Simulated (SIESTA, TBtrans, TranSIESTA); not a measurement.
# 3 atomic layers of Si(001) between NiSi2(001) leads (relaxed at zero bias, lead layers held): electron transport, part 2 of 4

A study of how the conductance of 3 atomic layers of Si(001) between NiSi2(001) leads (relaxed at zero bias, lead layers held) changes with the level of theory. The current runs along the third cell vector; the first and last atoms are layers of the leads.

SIESTA 5.4.2, TranSIESTA 5.4.2 and TBtrans 5.4.2; PBE, numerical atomic orbitals (DZP), PseudoDojo norm-conserving files converted to PSML; other levels are named step by step (the session's first sound run).

So far. Step 2 (Relaxation with the leads held): The path lists 8 of the run's 9 geometries; the energy of the last one is missing from the table. From the first geometry to the last the energy changes by -0.283 eV. Step 3 (One principal layer of the lead): SIESTA lists orbital radii in bohr. The longest on the lead's atoms, 6.84 bohr, is 3.62 Å, so two such orbitals overlap up to 7.24 Å; the nearest atoms of layers two apart are 12.39 Å apart.

## 4. Self-consistent junction, 0 V

This step: PBE, numerical atomic orbitals (DZP), PseudoDojo norm-conserving files converted to PSML; open system by non-equilibrium Green functions (TranSIESTA 5.4.2).

System of this step: 3 atomic layers of Si(001) between NiSi2(001) leads as built, then relaxed. The cell holds 41 atoms: 12 Ni and 29 Si. Cell: a = 3.847 Å, b = 3.847 Å, c = 38.309 Å, α = 90.0°, β = 90.0°, γ = 90.0°. Regions: left electrode layer, 12 atoms (4 Ni and 8 Si); scattering region, 17 atoms (4 Ni and 13 Si); right electrode layer, 12 atoms (4 Ni and 8 Si). The structure's axis is c.

Now the junction itself. A periodic cycle gives a start, then the density is found from Green functions with open boundaries, summed on a complex contour that starts below the deepest valence shell.

Input file DEV.fdf:

```
SystemLabel DEV
NumberOfAtoms 41
NumberOfSpecies 2
%block ChemicalSpeciesLabel
  1 28 Ni
  2 14 Si
%endblock ChemicalSpeciesLabel
LatticeConstant 1.0 Ang
%block LatticeVectors
  3.846661 0.000000 0.000000
  0.000000 3.846661 0.000000
  0.000000 0.000000 38.308500
%endblock LatticeVectors
AtomicCoordinatesFormat Ang
%block AtomicCoordinatesAndAtomicSpecies
  0.000000 0.000000 0.680000 1
  1.923330 0.000000 2.040000 2
  0.000000 1.923330 2.040000 2
  1.923330 1.923330 3.400000 1
  1.923330 0.000000 4.760000 2
  0.000000 1.923330 4.760000 2
  0.000000 0.000000 6.120000 1
  1.923330 0.000000 7.480000 2
  0.000000 1.923330 7.480000 2
  1.923330 1.923330 8.840000 1
  1.923330 0.000000 10.200000 2
  0.000000 1.923330 10.200000 2
  -0.000001 -0.000001 11.516706 1
  1.923330 -0.000000 12.838954 2
  -0.000000 1.923330 12.849889 2
  1.923330 1.923330 14.200818 1
  1.923330 -0.000000 15.443177 2
  -0.000000 1.923330 15.616329 2
  0.000000 -0.000000 17.093616 2
  1.923330 -0.000000 18.474690 2
  1.923331 1.923331 19.855141 2
  1.923330 0.000000 21.508990 2
  -0.000001 1.923328 21.334846 2
  -0.000003 -0.000003 22.759011 1
  1.923324 0.000036 24.125637 2
  0.000029 1.923325 24.115581 2
  1.923318 1.923315 25.457443 1
  1.923324 0.000035 26.787264 2
  0.000034 1.923325 26.787419 2
  0.000000 0.000000 28.108500 1
  1.923330 0.000000 29.468500 2
  0.000000 1.923330 29.468500 2
  1.923330 1.923330 30.828500 1
  1.923330 0.000000 32.188500 2
  0.000000 1.923330 32.188500 2
  0.000000 0.000000 33.548500 1
  1.923330 0.000000 34.908500 2
  0.000000 1.923330 34.908500 2
  1.923330 1.923330 36.268500 1
  1.923330 0.000000 37.628500 2
  0.000000 1.923330 37.628500 2
%endblock AtomicCoordinatesAndAtomicSpecies
XC.Functional GGA
XC.Authors PBE
PAO.BasisSize DZP
PAO.EnergyShift 0.01 Ry
PAO.SplitNorm 0.15
Mesh.Cutoff 300 Ry
ElectronicTemperature 300 K
Spin non-polarized
MaxSCFIterations 200
SCF.MustConverge true
SCF.DM.Tolerance 0.002
SCF.H.Tolerance 0.03 eV
TS.SCF.DM.Tolerance 0.0001
TS.SCF.H.Tolerance 2.205e-04 Ry
SCF.Mixer.Method Pulay
SCF.Mixer.Weight 0.05
SCF.Mixer.History 10
WriteMullikenPop 1
%block kgrid.MonkhorstPack
  8 0 0 0.0
  0 8 0 0.0
  0 0 2 0.0
%endblock kgrid.MonkhorstPack
%block TS.Elecs
  Left
  Right
%endblock TS.Elecs
%block TS.Elec.Left
  HS ELEC.TSHS
  DM-init bulk
  chemical-potential Left
  semi-inf-direction -A3
  electrode-position 1
  bulk true
  Eta 0.0001 eV
  Out-of-core true
  tbt.Out-of-core false
%endblock TS.Elec.Left
%block TS.Elec.Right
  HS ELEC.TSHS
  DM-init bulk
  chemical-potential Right
  semi-inf-direction +A3
  electrode-position end -1
  bulk true
  Eta 0.0001 eV
  Out-of-core true
  tbt.Out-of-core false
%endblock TS.Elec.Right
%block TS.ChemPots
  Left
  Right
%endblock TS.ChemPots
%block TS.ChemPot.Left
  mu V/2
  contour.eq
    begin
      C-Left
      T-Left
    end
%endblock TS.ChemPot.Left
%block TS.Contour.C-Left
  part circle
  from -130.0 eV + V/2 to -10 kT + V/2
  points 40
  method g-legendre
%endblock TS.Contour.C-Left
%block TS.Contour.T-Left
  part tail
  from prev to inf
  points 10
  method g-fermi
%endblock TS.Contour.T-Left
%block TS.ChemPot.Right
  mu -V/2
  contour.eq
    begin
      C-Right
      T-Right
    end
%endblock TS.ChemPot.Right
%block TS.Contour.C-Right
  part circle
  from -130.0 eV - V/2 to -10 kT - V/2
  points 40
  method g-legendre
%endblock TS.Contour.C-Right
%block TS.Contour.T-Right
  part tail
  from prev to inf
  points 10
  method g-fermi
%endblock TS.Contour.T-Right
TS.Elecs.Neglect.Principal true
TS.Contours.Eq.Pole 2.5 eV
%block TS.Contours.nEq
  neq
%endblock TS.Contours.nEq
%block TS.Contour.nEq.neq
  part line
  from -|V|/2 - 5 kT to |V|/2 + 5 kT
  delta 0.02 eV
  method mid-rule
%endblock TS.Contour.nEq.neq
Diag.ParallelOverK true
SaveElectrostaticPotential true
DM.UseSaveDM true
SolutionMethod transiesta
TS.Voltage 0 eV
TS.SCF.dQ.Converge false
TS.Contours.nEq.Eta 0.005 eV
```

Launch:

```
OMP_NUM_THREADS=1 mpirun -n 4 siesta DEV.fdf > dzp.scf0.out
```

What it wrote:

```text
[set-up: chosen lines alone; mixer, timer, moment and ruler lines and repeats of a warning are left out throughout]
                           *  WELCOME TO SIESTA  *
reinit: Reading from file DEV.fdf
reinit: System Label: DEV
Semicore shell(s) with  8 electrons included in the valence for Ni
# WARNING: This information might be incomplete!
siesta: System type = bulk
initatomlists: Number of atoms, orbitals, and projectors:     41   605   738
redata: Spin configuration                          = none
redata: Mesh Cutoff                                 =   300.0000 Ry
redata: Max. number of SCF Iter                     =      200
Total number of electrons:   332.000000
siesta: k-grid: Number of k-points = 77
Electrode: Left has very few k-points in the semi-infinite direction, at least 20 is recommended.
ts: Voltage                                         =    0.0000 Volts
ts: Electronic temperature                          =  300.000000 K
ts: Solution method                                 =    BTD
ts:           >> Electrodes <<
ts: >> Left
ts:   Semi-infinite direction for electrode         = negative wrt. E3
ts:   Chemical shift                                =    0.000000 eV
ts:   Electronic temperature                        =  300.000000 K
ts:   Bulk H, S in electrode region                 =    T
ts: >> Right
ts:   Semi-infinite direction for electrode         = positive wrt. E3
ts:   Chemical shift                                =    0.000000 eV
ts:   Electronic temperature                        =  300.000000 K
ts:   Bulk H, S in electrode region                 =    T
ts:            >> Residual contour <<
ts:    Number of poles                              =   16
ts:          >> Equilibrium contour <<
 Left principal cell is perfect!
 Right principal cell is perfect!
Attempting to read DM, EDM from TSDE file... Failed...
Attempting to read DM from file... Failed...
transiesta: Initialization run using siesta
InitMesh: MESH = 48 x 48 x 400 = 921600
InitMesh: Mesh cutoff (required, used) =   300.000   301.323 Ry
[...]
iscf     Eharris(eV)        E_KS(eV)     FreeEng(eV)     dDmax    Ef(eV) dHmax(eV)
   scf:    1   -56192.368071   -57529.175925   -57529.206939  1.693836 -2.649925177.436173
   scf:    2   -14513.302555   -44293.968439   -44294.031168  1.460381  0.190255**********
   scf:    3   -60121.284378   -57886.103028   -57886.146050  1.559286 -2.615053146.585686
   scf:    4   -58072.703272   -58056.847547   -58056.883836  0.190899 -2.685273 33.331776
   scf:    5   -58049.064292   -58072.296594   -58072.319921  0.106059 -2.982198 74.818079
   scf:    6   -58078.561933   -58083.556213   -58083.578593  0.046909 -3.083149 71.222670
   scf:    7   -58129.079846   -58112.775393   -58112.796187  0.072878 -3.525506 33.813162
   scf:    8   -58121.988057   -58118.627236   -58118.649112  0.021473 -3.670933 14.952828
   scf:    9   -58119.809979   -58119.276779   -58119.299237  0.004954 -3.695783 10.479859
   scf:   10   -58119.721977   -58119.925261   -58119.950258  0.017089 -3.758729  2.662506
   scf:   11   -58111.836910   -58117.120534   -58117.152752  0.045414 -3.842227 23.301293
   scf:   12   -58120.563960   -58120.165880   -58120.192349  0.014781 -3.763242  1.958700
   scf:   13   -58120.126299   -58120.182910   -58120.208861  0.005801 -3.750472  2.111157
   scf:   14   -58120.256580   -58120.250815   -58120.278330  0.019680 -3.768692  1.097741
   scf:   15   -58120.252673   -58120.260911   -58120.288439  0.006543 -3.761798  0.674301
   scf:   16   -58120.260437   -58120.263176   -58120.290924  0.001353 -3.765697  0.292591
   scf:   17   -58120.264157   -58120.263899   -58120.291630  0.000791 -3.764317  0.028202
SCF Convergence by DM+H criterion
max |DM_out - DM_in|         :     0.0007910978
max |H_out - H_in|      (eV) :     0.0282017470
SCF cycle converged after 17 iterations
[...]
*  WELCOME TO TRANSIESTA  *
[...]
transiesta: Initializing bulk DM in electrodes.
[...]
transiesta: Charge distribution, target =    332.00000
Total charge                  [Q]  :    332.05187
Device                        [D]  :    122.10795
Left                          [E1] :   102.14271
Left                 / device [C1] :     1.92160
Right                         [E2] :   102.14271
Right                / device [C2] :     1.87960
Other                         [O]  :      1.85729
Excess charge                [dQ]  :  5.18686E-02
ts-q:         D        E1        C1        E2        C2         dQ
ts-q:   123.652   102.143     2.337   102.143     2.104  0.224E+01
[...]
iscf     Eharris(eV)        E_KS(eV)     FreeEng(eV)     dDmax    Ef(eV) dHmax(eV)
ts-scf:    1   -70413.303929   -70474.454908   -70474.454908  0.440437 -3.764317 57.342639
ts-q:   688.280   102.143  -210.213   102.143  -936.623 -0.584E+03
ts-scf:    2 12096257.994131  3034810.921682  3034810.921682352.787553 -3.764317**********
ts-q:   222.158   102.143  -210.019   102.143     1.042 -0.113E+03
ts-scf:    3   552188.804821   131560.631183   131560.631183352.710528 -3.764317**********
[... further lines left out ...]
ts-q:   122.222   102.143     1.814   102.143     1.775 -0.459E-01
ts-scf:   25   -70473.327633   -70473.284935   -70473.284935  0.001346 -3.764317  1.987148
ts-q:   122.232   102.143     1.850   102.143     1.777  0.175E-02
ts-scf:   26   -70474.609924   -70473.969500   -70473.969500  0.020324 -3.764317  0.193409
ts-q:   122.230   102.143     1.853   102.143     1.779  0.414E-02
ts-scf:   27   -70474.101872   -70474.035919   -70474.035919  0.002280 -3.764317  0.266081
ts-q:   122.223   102.143     1.851   102.143     1.780 -0.306E-02
ts-scf:   28   -70473.918015   -70473.976993   -70473.976993  0.001450 -3.764317  0.107294
ts-q:   122.225   102.143     1.845   102.143     1.777 -0.113E-01
ts-scf:   29   -70473.675577   -70473.826580   -70473.826580  0.003730 -3.764317  0.161826
ts-q:   122.236   102.143     1.844   102.143     1.772 -0.490E-02
ts-scf:   30   -70473.841049   -70473.834306   -70473.834306  0.003305 -3.764317  0.120482
ts-q:   122.236   102.143     1.842   102.143     1.772 -0.725E-02
ts-scf:   31   -70473.755000   -70473.794648   -70473.794648  0.001070 -3.764317  0.073095
ts-q:   122.238   102.143     1.841   102.143     1.770 -0.770E-02
ts-scf:   32   -70473.741599   -70473.768159   -70473.768159  0.001133 -3.764317  0.020581
ts-q:   122.240   102.143     1.841   102.143     1.769 -0.806E-02
ts-scf:   33   -70473.710757   -70473.739464   -70473.739464  0.000751 -3.764317  0.020948
ts-q:   122.240   102.143     1.841   102.143     1.768 -0.803E-02
ts-scf:   34   -70473.725450   -70473.732458   -70473.732458  0.000553 -3.764317  0.011384
ts-q:   122.240   102.143     1.841   102.143     1.767 -0.853E-02
ts-scf:   35   -70473.720854   -70473.726656   -70473.726656  0.000261 -3.764317  0.003531
ts-q:   122.240   102.143     1.841   102.143     1.767 -0.859E-02
ts-scf:   36   -70473.724898   -70473.725777   -70473.725777  0.000092 -3.764317  0.002622
SCF Convergence by DM+H criterion
max |DM_out - DM_in|         :     0.0000918935
max |H_out - H_in|      (eV) :     0.0026219224
     Q(TS) - Q(dev)          :    -0.0085870307
SCF cycle converged after 36 iterations
[...]
siesta: E_KS(eV) =           -58124.8485
[...]
Max    5.678335    constrained
[...]
Max    5.678335    constrained
[...]
transiesta: Charge distribution, target =    332.00000
Total charge                  [Q]  :    331.99141
Device                        [D]  :    122.24042
Left                          [E1] :   102.14271
Left                 / device [C1] :     1.84114
Right                         [E2] :   102.14271
Right                / device [C2] :     1.76715
Other                         [O]  :      1.85729
Excess charge                [dQ]  : -8.58703E-03
[...]
siesta: Final energy (eV):
siesta:  Band Struct. =   -9611.084049
siesta:       Kinetic =   27044.232214
siesta:       Hartree =   42285.750482
siesta:         Edftu =       0.000000
siesta:       Eso     =       0.000000
siesta:    Ext. field =       0.000000
siesta:         Exch. =   -7727.533273
siesta:         Corr. =    -524.365533
siesta:     Bulk bias =       0.000000
siesta:   Exch.-corr. =   -8251.898807
siesta:  Ion-electron = -112652.303778
siesta:       Ion-ion =   -6550.628628
siesta:       Ekinion =       0.000000
siesta: D3 dispersion =       0.000000
siesta:         Total =  -58124.848517
ts:         E-dN  =       0.000000
ts:     Band Stru =   -3352.063919
ts:       Kinetic =    9172.509899
ts:      Ion-elec = -107129.458724
ts:         Total =  -70473.725777
siesta:         Fermi =      -3.764317
[...]
WARNING: BASIS_ENTHALPY and BASIS_HARRIS_ENTHALPY files are deprecated. They will be removed in future releases.
[...]
Job completed
Job completed
```

Run time: 25 min. Hardware: 4 MPI ranks of Arm Neoverse V1, shared host; peak memory 1.8 GiB.

Numbers from this step:

| Quantity | Value |
| --- | --- |
| orbitals | 605 |
| excess charge of the open region | -0.00859 e |

The open region is not held to a fixed charge; it ends 0.0086 electron under neutrality, which is small.

(Part 2 of 4 ends here.)

[Logs are printed without paths, hosts, clocks, repeated set-up lines and the standing remarks that a program may print on its own settings, such as how far it seeks lower states.]

[Hosts, paths, dates, database ids (printed as entryN), source tags and the programs' standing remarks are cut or masked in the printed files.]

[The hand estimate by Mott's formula is printed only where it lies within 25 % of the full integral.]
